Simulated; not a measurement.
# AsP (honeycomb bilayer): the gap up the ladder of methods

What gap does each level of theory give for AsP (honeycomb bilayer), and in what time?

Main program and level: unnamed code; density functionals, hybrids and G0W0, plane waves, PAW.

Report form: the programs' logs are mostly left out.

In doubt: masses and optical values from hybrid runs of this build are listed as unsure (step 6), which bears on the screening that GW takes from such a start.

## Step 1: The structure

The cell holds 4 atoms: 2 P and 2 As. Its edges and angles: a = 3.439 Å, b = 3.439 Å, c = 34.200 Å, α = 90.0°, β = 90.0°, γ = 120.0°. Regions: layer 1 (PAs-hc), 2 atoms (1 P and 1 As); layer 2 (PAs-hc), 2 atoms (1 P and 1 As). Vacuum lies along c.

The structure was relaxed with PBE-D3(BJ). At the settings of the band run the largest force is still 0.11 eV/Å. The runs that relaxed it are not among those shown. The default PAW set here is soft_2. Its files were made with PBE. The Coulomb interaction is cut off across the vacuum.

## Step 2: PBE on the 6×6×1 mesh

Levels along a band path and on the mesh show where this functional puts the band edges.

This step: DFT, PBE, plane waves, PAW.

input.yaml

```yaml
crystal:
  lattice:
    - [3.4392873884, 0.0, 0.0]
    - [-1.7196436942, 2.9785102493, 0.0]
    - [0.0, 0.0, 34.2]
  atoms:
    - { symbol: P, position: [0.3333333333, 0.6666666667, 0.4578310758] }
    - { symbol: As, position: [0.6666666667, 0.3333333333, 0.4192374731] }
    - { symbol: P, position: [0.0, 0.0, 0.5807625269] }
    - { symbol: As, position: [0.6666666667, 0.3333333333, 0.5422908274] }
  periodic: [true, true, false]
kpoints:
  mp_grid: { grid: [6, 6, 1] }
  band_path:
    path:
      - [0, 0, 0]
      - [0.5, 0, 0]
      - [0.3333333333333, 0.3333333333333, 0]
      - [0, 0, 0]
    npoints: 10
hamiltonian:
  xc: pbe
scf:
  occupations: { method: fermi_dirac, width: 0.02 }
  n_extra_bands: 5
output:
  eigenvalues: true
  forces: true
  stress: true
  write_density: true
  write_potential: true
  elf: true
  volumetric_format: npy
```

Command:

```sh
> dft run input.yaml --threads 4 --pin off --max-ram 17510MiB --backend cpu --events-out ev --progress --plain --runs-dir out
```

Run time: 3.6 s. Hardware: 4 threads of Arm Neoverse V2, shared host; peak memory 0.62 GiB.

This step gave:

- filled bands: 20
- gap: 0.5473 eV
- valence top at: k = (0.067, 0.067, 0.000)
- conduction bottom at: k = (0.350, 0.000, 0.000)
- least direct gap: 1.459 eV
- cell height: 34.2 Å
- thickness between outer atoms: 5.524 Å
- ionisation potential (top face): 5.373 eV
- electron affinity (top face): 4.826 eV

Over mesh and path the gap is 0.547 eV, from k = (0.067, 0.067, 0.000) to k = (0.350, 0.000, 0.000). The least direct gap found is 1.459 eV, at k = (0.250, 0.000, 0.000).

## Step 3: PBE+SOC on the 6×6×1 mesh

This run has two-component orbitals with spin-orbit coupling.

This step: DFT, PBE with spin-orbit coupling, plane waves, PAW.

input.yaml, the sections that differ from step 2:

```yaml
kpoints:
  mp_grid: { grid: [6, 6, 1] }
  band_path:
    path:
      - [0.0, 0.0, 0.0]
      - [0.5, 0.0, 0.0]
      - [0.3333333333, 0.3333333333, 0.0]
      - [0.0666666667, 0.0666666667, 0.0]
      - [0.35, 0.0, 0.0]
      - [0.25, 0.0, 0.0]
    npoints: 1
scf:
  occupations: { method: fermi_dirac, width: 0.02 }
  n_extra_bands: 10
magnetization:
  noncollinear: true
  spin_orbit: true
# crystal, hamiltonian, output: as in step 2
```

Wall time 16 s (4 threads); peak memory 1.6 GiB.

Numbers from this step:

- gap: 0.5183 eV
- valence top at: k = (0.067, 0.067, 0.000)
- conduction bottom at: k = (0.350, 0.000, 0.000)
- least direct gap: 1.420 eV
- cell height: 34.2 Å
- thickness between outer atoms: 5.524 Å
- ionisation potential (top face): 5.361 eV
- electron affinity (top face): 4.843 eV

Over mesh and listed points the gap is 0.518 eV, from k = (0.067, 0.067, 0.000) to k = (0.350, 0.000, 0.000). The least direct gap found is 1.420 eV, at k = (0.250, 0.000, 0.000). PBE+SOC against PBE: 0.518 − 0.547 = −0.029 eV, with the same mesh, set of files (read in its fully relativistic form for the spin-orbit run) and cutoff, and both edges at the same k points. The spin-orbit run sees mesh and listed points alone, so its gap is an upper bound: the coupling can move an edge off these points, the more so as this crystal has no centre of inversion, and the change over the zone, its sign included where it is small, is not known. The program's warnings for this run: xc potential rough in thin density.

## Step 4: HSE06 on the 6×6×1 mesh

HSE06 mixes in a quarter of exact exchange at short range.

This step: DFT, HSE06, plane waves, PAW.

Changes to input.yaml since step 3:

```diff
@@ -23,16 +23,7 @@
 hamiltonian:
-  xc: pbe
+  xc: hse06
 scf:
-  occupations: { method: fermi_dirac, width: 0.02 }
-  n_extra_bands: 10
-magnetization:
-  noncollinear: true
-  spin_orbit: true
+  occupations: { method: fixed }
+  n_extra_bands: 5
 output:
   eigenvalues: true
-  forces: true
-  stress: true
-  write_density: true
-  write_potential: true
-  elf: true
-  volumetric_format: npy
```

Elapsed: 95 s, on 4 threads; peak memory 4.6 GiB.

Numbers from this step:

```
gap                             : 1.114 eV
valence top at                  : k = (0.067, 0.067, 0.000)
conduction bottom at            : k = (0.350, 0.000, 0.000)
least direct gap                : 2.102 eV
ionisation potential (top face) : 5.777 eV
electron affinity (top face)    : 4.663 eV
exact-exchange fraction         : 0.25
```

Over mesh and listed points the gap is 1.114 eV, from k = (0.067, 0.067, 0.000) to k = (0.350, 0.000, 0.000). The least direct gap found is 2.102 eV, at k = (0.250, 0.000, 0.000). On the 6×6×1 mesh alone the same run gives 1.223 eV, so that mesh misses an edge of HSE06: 1.223 − 1.114 = +0.109 eV. HSE06 against PBE: 1.114 − 0.547 = +0.567 eV, with the same mesh, files and cutoff, and both edges at the same k points. The program's warnings for this run: metallic iterate.

## Step 5: G0W0@PBE, 6×6×1 mesh, 516 empty bands, screening to 75 eV

G0W0 replaces the xc potential by a self-energy built once from the orbitals of the start. Levels are corrected in the window of bands that the input names, at points of the mesh.

This step: G0W0 on PBE, plane waves, PAW.

input.yaml

```yaml
crystal:
  lattice:
    - [3.4392873884, 0.0, 0.0]
    - [-1.7196436942, 2.9785102493, 0.0]
    - [0.0, 0.0, 34.2]
  atoms:
    - { symbol: P, position: [0.3333333333, 0.6666666667, 0.4578310758] }
    - { symbol: As, position: [0.6666666667, 0.3333333333, 0.4192374731] }
    - { symbol: P, position: [0.0, 0.0, 0.5807625269] }
    - { symbol: As, position: [0.6666666667, 0.3333333333, 0.5422908274] }
  periodic: [true, true, false]
kpoints:
  mp_grid: { grid: [6, 6, 1] }
hamiltonian:
  xc: pbe
scf:
  occupations: { method: fixed }
  convergence: { dr2_threshold: 1.0e-10 }
gw:
  n_empty_bands: 516
  ecut_chi: 75.0
  qp_bands: [v2, c2]
  qp_kpoints: band_edges
  screening: { model: contour_deformation }
```

Run time: 5.3 min. Hardware: 4 threads; peak memory 5.6 GiB.

Numbers from this step:

```
bands summed                                    : 536
plane waves in the screening matrix             : 559
G0W0 gap over the corrected points              : 1.420 eV
k of the valence top                            : 0, 0.1667, 0
k of the conduction bottom                      : 0, 0.3333, 0
starting gap on the mesh                        : 0.6548 eV
Z at the valence top                            : 0.7335
Z at the conduction bottom                      : 0.7519
least direct G0W0 gap over the corrected points : 2.485 eV
```

Over 6 of 7 irreducible mesh points the G0W0 gap is 1.420 eV, from k = (0.000, 0.167, 0.000) to k = (0.000, 0.333, 0.000). The PBE gap of this run on the mesh is 0.655 eV. The two states that bound the G0W0 gap lie that far apart at the start, so the correction of the gap is 1.420 − 0.655 = +0.765 eV.

## Step 6: G0W0@HSE06, 6×6×1 mesh, 240 empty bands, screening to 45 eV

This step: G0W0 on HSE06, plane waves, PAW.

Changes to input.yaml since step 5:

```diff
@@ -14,9 +14,8 @@
 hamiltonian:
-  xc: pbe
+  xc: hse06
 scf:
   occupations: { method: fixed }
-  convergence: { dr2_threshold: 1.0e-10 }
 gw:
-  n_empty_bands: 516
-  ecut_chi: 75.0
+  n_empty_bands: 240
+  ecut_chi: 45
   qp_bands: [v2, c2]
```

Run time: 4.1 min. Hardware: 4 threads; peak memory 4.6 GiB.

This step gave:

| Quantity | Value |
| --- | --- |
| bands summed | 260 |
| plane waves in the screening matrix | 211 |
| G0W0 gap over the corrected points | 1.654 eV |
| k of the valence top | 0, 0.1667, 0 |
| k of the conduction bottom | 0, 0.3333, 0 |
| starting gap on the mesh | 1.223 eV |
| Z at the valence top | 0.7723 |
| Z at the conduction bottom | 0.7857 |
| least direct G0W0 gap over the corrected points | 2.776 eV |

Over 5 of 7 irreducible mesh points the G0W0 gap is 1.654 eV, from k = (0.000, 0.167, 0.000) to k = (0.000, 0.333, 0.000). The HSE06 gap of this run on the mesh is 1.223 eV. Other states bound it: the two that bound the G0W0 gap lie 1.238 eV apart in HSE06, so state for state the correction is 1.654 − 1.238 = +0.416 eV, while gap against gap it is 1.654 − 1.223 = +0.431 eV. G0W0@HSE06 against G0W0@PBE with 536 bands: 1.654 − 1.420 = +0.234 eV. The runs also differ in empty bands (516 and 240) and screening cutoff (eV) (75.0 and 45), so how much of this comes from the start alone is not known. The program's warnings for this run: metallic iterate.

## Step 7: The ladder

Each gap is the least one over the points named; times are wall times on shared hosts, not benchmarks. A G0W0 time includes the run's own self-consistent start. Runs with listed points see these and the mesh alone, so an edge that moves elsewhere is missed. Rows marked * are further runs, not shown as steps, whose inputs differ from the G0W0 step on the same start in the columns given; solver thresholds can differ too.

```tsv
level	mesh	files, cutoff	bands summed, screening	points	gap (eV)	valence top	conduction bottom	least direct gap (eV)	time
PBE	6×6×1	soft_2 PAW, 420 eV	-	mesh and path	0.547	(0.067, 0.067, 0.000)	(0.350, 0.000, 0.000)	1.459	3.6 s
PBE+SOC	6×6×1	soft_2 PAW, 420 eV	-	mesh and listed points	0.518	(0.067, 0.067, 0.000)	(0.350, 0.000, 0.000)	1.420	16 s
HSE06	6×6×1	soft_2 PAW, 420 eV	-	mesh and listed points	1.114	(0.067, 0.067, 0.000)	(0.350, 0.000, 0.000)	2.102	95 s
G0W0@PBE*	6×6×1	soft_2 PAW, 420 eV	228, 41 eV	6 of 7 irreducible mesh points	1.309	(0.000, 0.167, 0.000)	(0.000, 0.333, 0.000)	2.397	56 s
G0W0@PBE	6×6×1	soft_2 PAW, 420 eV	536, 75 eV	6 of 7 irreducible mesh points	1.420	(0.000, 0.167, 0.000)	(0.000, 0.333, 0.000)	2.485	5.3 min
G0W0@HSE06	6×6×1	soft_2 PAW, 420 eV	260, 45 eV	5 of 7 irreducible mesh points	1.654	(0.000, 0.167, 0.000)	(0.000, 0.333, 0.000)	2.776	4.1 min
```

## Step 8: Results

```yaml
pbe_over_mesh_and_path: 0.547 eV
pbe_soc_over_mesh_and_listed_points: 0.518 eV
hse06_over_mesh_and_listed_points: 1.114 eV
g0w0_pbe_536_bands_6x6x1_over_6_of_7_irreducible_mesh_points: 1.420 eV
g0w0_hse06_over_5_of_7_irreducible_mesh_points: 1.654 eV
known_limits: finite bands, screening cutoff and k mesh; no spin-orbit coupling in G0W0
```

**Reading.** The rows run from 0.518 eV (PBE+SOC) to 1.654 eV (G0W0@HSE06). They differ in bands and screening cutoff of G0W0 and the points over which the gap was sought as well as in level, so only pairs that share these are like for like. PBE+SOC against PBE: 0.518 − 0.547 = −0.029 eV, with the same mesh, set of files (read in its fully relativistic form for the spin-orbit run) and cutoff, and both edges at the same k points. The spin-orbit run sees mesh and listed points alone, so its gap is an upper bound: the coupling can move an edge off these points, the more so as this crystal has no centre of inversion, and the change over the zone, its sign included where it is small, is not known. HSE06 against PBE: 1.114 − 0.547 = +0.567 eV, with the same mesh, files and cutoff, and both edges at the same k points. G0W0@PBE (536 bands, 6×6×1) moves the gap of its own start on the mesh by 1.420 − 0.655 = +0.765 eV, between the same two levels. Over mesh and path, PBE puts the valence top at k = (0.067, 0.067, 0.000) and conduction bottom at k = (0.350, 0.000, 0.000), where no G0W0 correction was computed. The G0W0 gap over the whole zone is therefore not known from this run; at its settings it can only be equal to or under the 1.420 eV found, and no correction is carried over from another point. For the start itself the gap is 0.547 eV over mesh and path and 0.655 eV on the mesh of the G0W0 run. G0W0@HSE06 moves the gap of its own start on the mesh by 1.654 − 1.223 = +0.431 eV, with other states at the edges (they lie 1.238 eV apart at the start). Over mesh and listed points, HSE06 puts the valence top at k = (0.067, 0.067, 0.000) and conduction bottom at k = (0.350, 0.000, 0.000), where no G0W0 correction was computed. The G0W0 gap over the whole zone is therefore not known from this run; at its settings it can only be equal to or under the 1.654 eV found, and no correction is carried over from another point. For the start itself the gap is 1.114 eV over mesh and listed points and 1.223 eV on the mesh of the G0W0 run. What spin-orbit coupling does to the G0W0 levels was not computed, so no sum with the G0W0 gap is formed. For G0W0@PBE: from 228 bands and 41 eV to 536 bands and 75 eV the gap moves by 1.420 − 1.309 = +0.111 eV; bands and screening cutoff rise together, so their parts are not told apart. Two runs can't test a law of convergence, so the limit is not known. The other G0W0 rows are shown at one basis each (260 bands), so their distance from the limit is not known here. For G0W0@HSE06: the program's warnings for this run: metallic iterate. The G0W0 runs are scalar-relativistic. No pair of G0W0 runs that differ in the mesh alone is shown (6×6×1 is a supercell whose nearest images lie 21 Å apart), so the error from the mesh is not known here. G0W0 is shown with one set of atomic data (soft_2 PAW), so the error from the files is not known here.

[Paths, hosts, dates, memory and timing lines, banners, echoed tables and standing remarks are left out of the program output.]

[Logs are printed without paths, hosts, clocks, repeated set-up lines and the standing remarks that a program may print on its own settings, such as how far it seeks lower states.]

[Runs of the session that timed out or met a known fault of the program may be left out.]

[Cells called generated may have been cut or substituted from an entry of the Crystallography Open Database or the Materials Project.]

[Hosts, paths, dates, database ids (printed as entryN), source tags and the programs' standing remarks are cut or masked in the printed files.]
